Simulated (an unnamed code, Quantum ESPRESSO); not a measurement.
# 1T-ZnCl2, 1 layer: simulated STM images, part 2 of 3

Aim: filled- and empty-state images of 1T-ZnCl2, 1 layer in the Tersoff-Hamann picture.

Quantum ESPRESSO 7.5; plane-wave DFT, PBEsol, GBRV ultrasoft pseudopotentials; geometry and cross-check by the unnamed code with PAW datasets.

So far. Step 2 (Geometry from the unnamed code): The relaxation lowers the energy by 330 meV an atom.

## 3. Self-consistent run

Both faces are alike, so no dipole correction is needed.

Level of this step: plane-wave DFT, PBEsol, GBRV ultrasoft pseudopotentials (Quantum ESPRESSO 7.5).

File scf.in:

```
&control
  prefix = 'scf'
  outdir = './out'
  pseudo_dir = './pseudo'
  calculation = 'scf'
  tprnfor = .true.
/
&system
  ibrav = 0
  nat = 3
  ntyp = 2
  ecutwfc = 40
  ecutrho = 200
  occupations = 'smearing'
  smearing = 'gaussian'
  degauss = 0.01
/
&electrons
  conv_thr = 1e-07
  mixing_beta = 0.4
  electron_maxstep = 120
  mixing_mode = 'local-TF'
/
ATOMIC_SPECIES
  Cl  35.4500  cl_pbesol_v1.4.uspp.F.UPF
  Zn  65.3800  zn_pbesol_v1.uspp.F.UPF
CELL_PARAMETERS angstrom
  3.06439399999734 0.00000000000000 0.00000000000000
  -1.53219699999867 2.65384305120231 0.00000000000000
  0.00000000000000 0.00000000000000 18.61184287760000
ATOMIC_POSITIONS crystal
  Cl  0.666666666667 0.333333333333 0.414545427427
  Zn  -0.000000000000 -0.000000000000 0.500000000000
  Cl  0.333333333333 0.666666666667 0.585454572573
K_POINTS automatic
  12 12 1 0 0 0
```

Run with:

```
$ OMP_NUM_THREADS=1 mpirun -n 2 pw.x -nk 2 -in scf.in > scf.out
```

What it wrote:

```text
Program PWSCF v.7.5 starts
[citation notice left out]

     Parallel version (MPI & OpenMP), running on       2 processor cores
     Number of MPI processes:                 2
     Threads/MPI process:                     1

     MPI processes distributed on     1 nodes
[...]
Current dimensions of program PWSCF are:
     Max number of different atomic species (ntypx) = 10
     Max number of k-points (npk) =  40000
     Max angular momentum in pseudopotentials (lmaxx) =  4
     Message from routine setup:
     using ibrav=0 with symmetry is DISCOURAGED, use correct ibrav instead

     K-points division:     npool     =       2
     Subspace diagonalization in iterative solution of the eigenvalue problem:
     a serial algorithm will be used

     G-vector sticks info
     --------------------
     sticks:   dense  smooth     PW     G-vecs:    dense   smooth      PW
     Sum         463     367    121                48669    34959    6091

     Using Slab Decomposition

     bravais-lattice index     =            0
     lattice parameter (alat)  =       5.7909  a.u.
     unit-cell volume          =    1021.4234 (a.u.)^3
     number of atoms/cell      =            3
     number of atomic types    =            2
     number of electrons       =        34.00
     number of Kohn-Sham states=           21
     kinetic-energy cutoff     =      40.0000  Ry
     charge density cutoff     =     200.0000  Ry
     scf convergence threshold =      1.0E-07
     mixing beta               =       0.4000
     number of iterations used =            8  local-TF  mixing
     Exchange-correlation= SLA  PW   PSX  PSC
                           (   1   4  10   8   0   0   0)

     celldm(1)=   5.790865  celldm(2)=   0.000000  celldm(3)=   0.000000
     celldm(4)=   0.000000  celldm(5)=   0.000000  celldm(6)=   0.000000

     crystal axes: (cart. coord. in units of alat)
               a(1) = (   1.000000   0.000000   0.000000 )
               a(2) = (  -0.500000   0.866025   0.000000 )
               a(3) = (   0.000000   0.000000   6.073580 )

     reciprocal axes: (cart. coord. in units 2 pi/alat)
               b(1) = (  1.000000  0.577350 -0.000000 )
               b(2) = (  0.000000  1.154701  0.000000 )
               b(3) = (  0.000000 -0.000000  0.164648 )

     PseudoPot. # 1 for Cl read from file:
     ./pseudo/cl_pbesol_v1.4.uspp.F.UPF
     Pseudo is Ultrasoft + core correction, Zval =  7.0
     Generated by new atomic code, or converted to UPF format
     Using radial grid of  909 points,  6 beta functions with:
                l(1) =   0
                l(2) =   0
                l(3) =   1
                l(4) =   1
                l(5) =   2
                l(6) =   2
     Q(r) pseudized with  8 coefficients,  rinner =    1.300   1.300   1.300
                                                       1.300   1.300

     PseudoPot. # 2 for Zn read from file:
     ./pseudo/zn_pbesol_v1.uspp.F.UPF
     Pseudo is Ultrasoft, Zval = 20.0
     Generated by new atomic code, or converted to UPF format
     Using radial grid of  943 points,  6 beta functions with:
                l(1) =   0
                l(2) =   0
                l(3) =   1
                l(4) =   1
                l(5) =   2
                l(6) =   2
     Q(r) pseudized with  8 coefficients,  rinner =    1.100   1.100   1.100
                                                       1.100   1.100

     atomic species   valence    mass     pseudopotential
     Cl                7.00    35.45000     Cl( 1.00)
     Zn               20.00    65.38000     Zn( 1.00)

     12 Sym. Ops., with inversion, found

   Cartesian axes

     site n.     atom                  positions (alat units)
         1        Cl     tau(   1) = (   0.5000000   0.2886751   2.5177749  )
         2        Zn     tau(   2) = (   0.0000000   0.0000000   3.0367901  )
         3        Cl     tau(   3) = (  -0.0000000   0.5773503   3.5558053  )

     number of k points=    19  Gaussian smearing, width (Ry)=  0.0100
                       cart. coord. in units 2pi/alat
        k(    1) = (   0.0000000   0.0000000   0.0000000), wk =   0.0138889
        k(    2) = (   0.0000000   0.0962250   0.0000000), wk =   0.0833333
        k(    3) = (   0.0000000   0.1924501   0.0000000), wk =   0.0833333
        k(    4) = (   0.0000000   0.2886751   0.0000000), wk =   0.0833333
        k(    5) = (   0.0000000   0.3849002   0.0000000), wk =   0.0833333
        k(    6) = (   0.0000000   0.4811252   0.0000000), wk =   0.0833333
        k(    7) = (   0.0000000  -0.5773503   0.0000000), wk =   0.0416667
        k(    8) = (   0.0833333   0.1443376   0.0000000), wk =   0.0833333
        k(    9) = (   0.0833333   0.2405626   0.0000000), wk =   0.1666667
        k(   10) = (   0.0833333   0.3367877   0.0000000), wk =   0.1666667
[...]
k(   19) = (   0.3333333   0.5773503   0.0000000), wk =   0.0277778

     Dense  grid:    48669 G-vectors     FFT dimensions: (  27,  27, 160)

     Smooth grid:    34959 G-vectors     FFT dimensions: (  24,  24, 144)

     Initial potential from superposition of free atoms

     starting charge      33.9999, renormalised to      34.0000

     negative rho (up, down):  2.919E-02 0.000E+00
     Starting wfcs are   21 randomized atomic wfcs

     Self-consistent Calculation

     iteration #  1     ecut=    40.00 Ry     beta= 0.40
     Davidson diagonalization with overlap
     ethr =  1.00E-02,  avg # of iterations =  6.6

     Threshold (ethr) on eigenvalues was too large:
     Diagonalizing with lowered threshold

     Davidson diagonalization with overlap
     ethr =  3.76E-04,  avg # of iterations =  3.5

     negative rho (up, down):  3.039E-02 0.000E+00

     total energy              =    -527.83158736 Ry
     estimated scf accuracy    <       0.12349374 Ry

     iteration #  2     ecut=    40.00 Ry     beta= 0.40
[...]
negative rho (up, down):  3.147E-02 0.000E+00

[...]
total energy              =    -527.80615065 Ry
     estimated scf accuracy    <       0.06059425 Ry

     iteration #  3     ecut=    40.00 Ry     beta= 0.40
[...]
negative rho (up, down):  2.907E-02 0.000E+00

[...]
total energy              =    -527.81551829 Ry
     estimated scf accuracy    <       0.00207758 Ry

     iteration #  4     ecut=    40.00 Ry     beta= 0.40
[...]
negative rho (up, down):  2.817E-02 0.000E+00

[...]
total energy              =    -527.81558034 Ry
     estimated scf accuracy    <       0.00034266 Ry

     iteration #  5     ecut=    40.00 Ry     beta= 0.40
[...]
negative rho (up, down):  2.896E-02 0.000E+00

[...]
total energy              =    -527.81561492 Ry
     estimated scf accuracy    <       0.00004365 Ry

     iteration #  6     ecut=    40.00 Ry     beta= 0.40
[...]
negative rho (up, down):  2.897E-02 0.000E+00

[...]
total energy              =    -527.81562553 Ry
     estimated scf accuracy    <       0.00001432 Ry

     iteration #  7     ecut=    40.00 Ry     beta= 0.40
[...]
negative rho (up, down):  2.930E-02 0.000E+00

[...]
total energy              =    -527.81562917 Ry
     estimated scf accuracy    <       0.00001142 Ry

     iteration #  8     ecut=    40.00 Ry     beta= 0.40
[...]
negative rho (up, down):  2.923E-02 0.000E+00

[...]
total energy              =    -527.81562963 Ry
     estimated scf accuracy    <       0.00000155 Ry

     iteration #  9     ecut=    40.00 Ry     beta= 0.40
[...]
negative rho (up, down):  2.906E-02 0.000E+00

[...]
total energy              =    -527.81562999 Ry
     estimated scf accuracy    <       0.00000045 Ry

     iteration # 10     ecut=    40.00 Ry     beta= 0.40
[...]
negative rho (up, down):  2.906E-02 0.000E+00

[...]
total energy              =    -527.81562988 Ry
     estimated scf accuracy    <       0.00000036 Ry

     iteration # 11     ecut=    40.00 Ry     beta= 0.40
[...]
negative rho (up, down):  2.905E-02 0.000E+00

[...]
total energy              =    -527.81562997 Ry
     estimated scf accuracy    <       0.00000027 Ry

     iteration # 12     ecut=    40.00 Ry     beta= 0.40
[...]
negative rho (up, down):  2.903E-02 0.000E+00

[...]
End of self-consistent calculation

          k = 0.0000 0.0000 0.0000 (  4325 PWs)   bands (ev):

  -126.2347 -80.6052 -80.6052 -80.5382 -17.9508 -17.2313  -8.7877  -7.9897
    -7.9897  -7.5815  -7.5815  -6.9513  -5.0290  -1.9707  -1.9707  -1.5759
    -1.5759   2.2051   4.2957   4.3377   5.4714

          k = 0.0000 0.0962 0.0000 (  4336 PWs)   bands (ev):

  -126.2347 -80.6055 -80.6053 -80.5381 -17.8611 -17.1631  -8.6992  -8.0281
    -7.9671  -7.6076  -7.5903  -6.9487  -4.9177  -2.4595  -2.0798  -2.0266
    -1.6478   2.4228   4.4350   4.4833   5.5704

          k = 0.0000 0.1925 0.0000 (  4324 PWs)   bands (ev):

  -126.2346 -80.6064 -80.6055 -80.5381 -17.6022 -16.9693  -8.4667  -8.1069
    -7.9139  -7.6868  -7.6033  -6.9442  -4.6468  -3.5474  -3.0332  -2.3740
    -1.8222   2.8178   4.8125   4.8804   5.7604

          k = 0.0000 0.2887 0.0000 (  4360 PWs)   bands (ev):

  -126.2346 -80.6075 -80.6058 -80.5379 -17.2085 -16.6852  -8.3197  -8.0236
    -7.8783  -7.8494  -7.5771  -6.9331  -4.7424  -4.6046  -3.7699  -2.7599
    -2.0277   3.0244   4.8740   5.4862   5.8671

          k = 0.0000 0.3849 0.0000 (  4376 PWs)   bands (ev):

  -126.2345 -80.6087 -80.6061 -80.5378 -16.7488 -16.3770  -8.3834  -8.1455
    -7.8918  -7.7888  -7.4918  -6.8654  -5.8194  -5.1074  -3.5755  -3.1280
    -2.2091   2.7183   4.2181   6.0540   6.4088

          k = 0.0000 0.4811 0.0000 (  4402 PWs)   bands (ev):

  -126.2345 -80.6096 -80.6064 -80.5377 -16.3379 -16.1473  -8.6973  -8.2256
    -7.9197  -7.6648  -7.4034  -6.9590  -6.4560  -5.2523  -3.3896  -3.3410
    -2.3306   2.1358   3.8197   5.7976   6.1984

[...]
the Fermi energy is     0.6141 ev

!    total energy              =    -527.81563002 Ry
     estimated scf accuracy    <          8.0E-09 Ry
     smearing contrib. (-TS)   =      -0.00000000 Ry
     internal energy E=F+TS    =    -527.81563002 Ry

     The total energy is F=E-TS. E is the sum of the following terms:
     one-electron contribution =   -2253.67885212 Ry
     hartree contribution      =    1127.87644734 Ry
     xc contribution           =     -60.71510881 Ry
     ewald contribution        =     658.70188357 Ry

     convergence has been achieved in  12 iterations

     negative rho (up, down):  2.903E-02 0.000E+00

     Forces acting on atoms (cartesian axes, Ry/au):

     atom    1 type  1   force =     0.00000000    0.00000000    0.01301062
     atom    2 type  2   force =     0.00000000    0.00000000    0.00000000
     atom    3 type  1   force =     0.00000000   -0.00000000   -0.01301062

     Total force =     0.018400     Total SCF correction =     0.000097

[...]
=------------------------------------------------------------------------------=
   JOB DONE.
=------------------------------------------------------------------------------=
```

Numbers from this step:

```
free energy  : -7181.2975 eV
Fermi energy : 0.6141 eV
```

## 4. Potential by pp.x

The electrostatic potential (plot_num = 11) is written and averaged over planes.

File pot.in:

```
&inputpp
  prefix = 'scf'
  outdir = './out'
  filplot = 'pot.dat'
  plot_num = 11
/
```

Run with:

```
$ OMP_NUM_THREADS=1 mpirun -n 2 pp.x -in pot.in > pot.out
```

What it wrote:

```text
[banner, memory and clock lines left out]
Program POST-PROC v.7.5 starts

          URL

     ./out/scf.save/

     IMPORTANT: XC functional enforced from input :
     Exchange-correlation= PBESOL
                           (   1   4  10   8   0   0   0)
     Any further DFT definition will be discarded
     Please, verify this is what you really want

     negative rho (up, down):  2.903E-02 0.000E+00

     Calling punch_plot, plot_num =  11
     Writing data to file  pot.dat
     Message from routine chdens:
     namelist plot not found or invalid, exiting
```

This step gave:

```
slope of the potential above                                          : 3.36e-5 eV/Å
upper vacuum line continued to the top atoms, over the Fermi level    : 4.083 eV
slope of the potential below                                          : -1.03e-5 eV/Å
lower vacuum line continued to the bottom atoms, over the Fermi level : 4.083 eV
vacuum level at the upper face over a Fermi level inside the gap      : 4.083 eV
vacuum level at the lower face over a Fermi level inside the gap      : 4.083 eV
```

Electrostatic potential energy of an electron; zero at the Fermi level, which the smearing puts inside the gap. Potential energy, planar mean against z:

```
z (Å)  potential energy, planar mean (eV)
    0                                4.08
    1                                4.08
    2                                4.08
    3                                4.08
    4                                4.08
    5                                4.08
    6                                3.94
    7                              -0.620
    8                               -13.7
    9                               -10.4
   10                               -5.10
   11                               -17.3
   12                                2.87
   13                                4.05
   14                                4.08
   15                                4.08
   16                                4.08
   17                                4.08
   18                                4.08
```

The vacuum is flat to 0.1 meV/Å, so its level is well defined. Inside the slab the curve depends on the local part of the pseudopotentials; only the vacuum level has a meaning of its own.

## 5. Denser mesh at fixed density

An energy window needs more k-points and empty bands than the ground state, and tightly converged tails in the vacuum.

nscf.in, as its differences from the input of step 3:

```diff
@@ -1,7 +1,6 @@
 &control
-  prefix = 'scf'
+  prefix = 'nscf'
   outdir = './out'
   pseudo_dir = './pseudo'
-  calculation = 'scf'
-  tprnfor = .true.
+  calculation = 'nscf'
 /
@@ -16,5 +15,6 @@
   degauss = 0.01
+  nbnd = 24
 /
 &electrons
-  conv_thr = 1e-07
+  conv_thr = 1e-09
   mixing_beta = 0.4
@@ -22,2 +22,3 @@
   mixing_mode = 'local-TF'
+  diago_full_acc = .true.
 /
@@ -35,2 +36,2 @@
 K_POINTS automatic
-  12 12 1 0 0 0
+  24 24 1 0 0 0
```

Run with:

```
$ cp -r out/scf.save out/nscf.save
$ cp out/scf.xml out/nscf.xml
$ OMP_NUM_THREADS=1 mpirun -n 2 pw.x -nk 1 -in nscf.in > nscf.out
```

What it wrote:

```text
[banner, memory and clock lines left out]
Program PWSCF v.7.5 starts
[citation notice left out]

[...]
Message from routine setup:
[...]
bravais-lattice index     =            0
     lattice parameter (alat)  =       5.7909  a.u.
     unit-cell volume          =    1021.4234 (a.u.)^3
     number of atoms/cell      =            3
     number of atomic types    =            2
     number of electrons       =        34.00
     number of Kohn-Sham states=           24
     kinetic-energy cutoff     =      40.0000  Ry
     charge density cutoff     =     200.0000  Ry
     Exchange-correlation= SLA  PW   PSX  PSC
                           (   1   4  10   8   0   0   0)

[...]
PseudoPot. # 1 for Cl read from file:
     ./pseudo/cl_pbesol_v1.4.uspp.F.UPF
     Pseudo is Ultrasoft + core correction, Zval =  7.0
     Generated by new atomic code, or converted to UPF format
     Using radial grid of  909 points,  6 beta functions with:
                l(1) =   0
                l(2) =   0
                l(3) =   1
                l(4) =   1
                l(5) =   2
                l(6) =   2
     Q(r) pseudized with  8 coefficients,  rinner =    1.300   1.300   1.300
                                                       1.300   1.300

     PseudoPot. # 2 for Zn read from file:
     ./pseudo/zn_pbesol_v1.uspp.F.UPF
     Pseudo is Ultrasoft, Zval = 20.0
     Generated by new atomic code, or converted to UPF format
     Using radial grid of  943 points,  6 beta functions with:
                l(1) =   0
                l(2) =   0
                l(3) =   1
                l(4) =   1
                l(5) =   2
                l(6) =   2
     Q(r) pseudized with  8 coefficients,  rinner =    1.100   1.100   1.100
                                                       1.100   1.100

     atomic species   valence    mass     pseudopotential
     Cl                7.00    35.45000     Cl( 1.00)
     Zn               20.00    65.38000     Zn( 1.00)

     12 Sym. Ops., with inversion, found

[...]
number of k points=    61  Gaussian smearing, width (Ry)=  0.0100
[...]
Dense  grid:    48669 G-vectors     FFT dimensions: (  27,  27, 160)

     Smooth grid:    34959 G-vectors     FFT dimensions: (  24,  24, 144)

     The potential is recalculated from file :
     ./out/nscf.save/charge-density

     negative rho (up, down):  2.903E-02 0.000E+00
     Starting wfcs are   21 randomized atomic wfcs +    3 random wfcs

     Band Structure Calculation
     Davidson diagonalization with overlap

     ethr =  2.94E-12,  avg # of iterations = 63.2

     End of band structure calculation

          k = 0.0000 0.0000 0.0000 (  4325 PWs)   bands (ev):

  -126.2373 -80.6077 -80.6077 -80.5407 -17.9512 -17.2316  -8.7889  -7.9918
    -7.9918  -7.5837  -7.5837  -6.9528  -5.0293  -1.9710  -1.9710  -1.5763
    -1.5763   2.2046   4.2961   4.3376   5.4714   5.8231   6.3263   7.8976

          k = 0.0000 0.0481 0.0000 (  4343 PWs)   bands (ev):

  -126.2373 -80.6078 -80.6078 -80.5407 -17.9286 -17.2144  -8.7664  -8.0019
    -7.9860  -7.5903  -7.5861  -6.9520  -5.0006  -2.1024  -1.9988  -1.6962
    -1.5951   2.2655   4.3314   4.3750   5.4979   5.9384   6.3610   7.9246

[...]
the Fermi energy is     0.3953 ev
     (compare with:     0.6141 eV, computed in scf)

[...]
```

Read from the output:

| Quantity | Value |
| --- | --- |
| Fermi energy | 0.3953 eV |

## 6. States from -1 to 0 eV

plot_num = 10 sums |ψ|² between emin and emax. In the Tersoff-Hamann picture the current is taken as proportional to this sum, best at low bias; filled states show at negative sample bias.

File ildos0.in:

```
&inputpp
  prefix = 'nscf'
  outdir = './out'
  filplot = 'ildos0.dat'
  plot_num = 10
  emin = -0.6047
  emax = 0.3953
/
```

Run with:

```
$ OMP_NUM_THREADS=1 mpirun -n 2 pp.x -in ildos0.in > ildos0.out
```

What it wrote:

```text
[banner, memory and clock lines left out]
Program POST-PROC v.7.5 starts

          URL

     ./out/nscf.save/

     IMPORTANT: XC functional enforced from input :
     Exchange-correlation= PBESOL
                           (   1   4  10   8   0   0   0)
     Any further DFT definition will be discarded
     Please, verify this is what you really want

     negative rho (up, down):  2.903E-02 0.000E+00

     Calling punch_plot, plot_num =  10
     Writing data to file  ildos0.dat
     Message from routine chdens:
     namelist plot not found or invalid, exiting
```

Window -1 to 0 eV. The planar mean of the window's density stays at 0 e/Å³ for height over the top atom from 1.5 to 4.9 Å.

The density is 0 e/Å³ all over the map of a1 and a2.

The density is 0 e/Å³ all over the map of a1 and a2.

[end of part 2 of 3]

[Logs are printed without paths, hosts, clocks, repeated set-up lines and the standing remarks that a program may print on its own settings, such as how far it seeks lower states.]

[Hosts, paths, dates, database ids (printed as entryN), source tags and the programs' standing remarks are cut or masked in the printed files.]

[Maps of the electrostatic potential energy from the unnamed code leave out the sawtooth potential of an applied field or a dipole correction, so their vacuum need not be flat; planar profiles and work functions include it.]
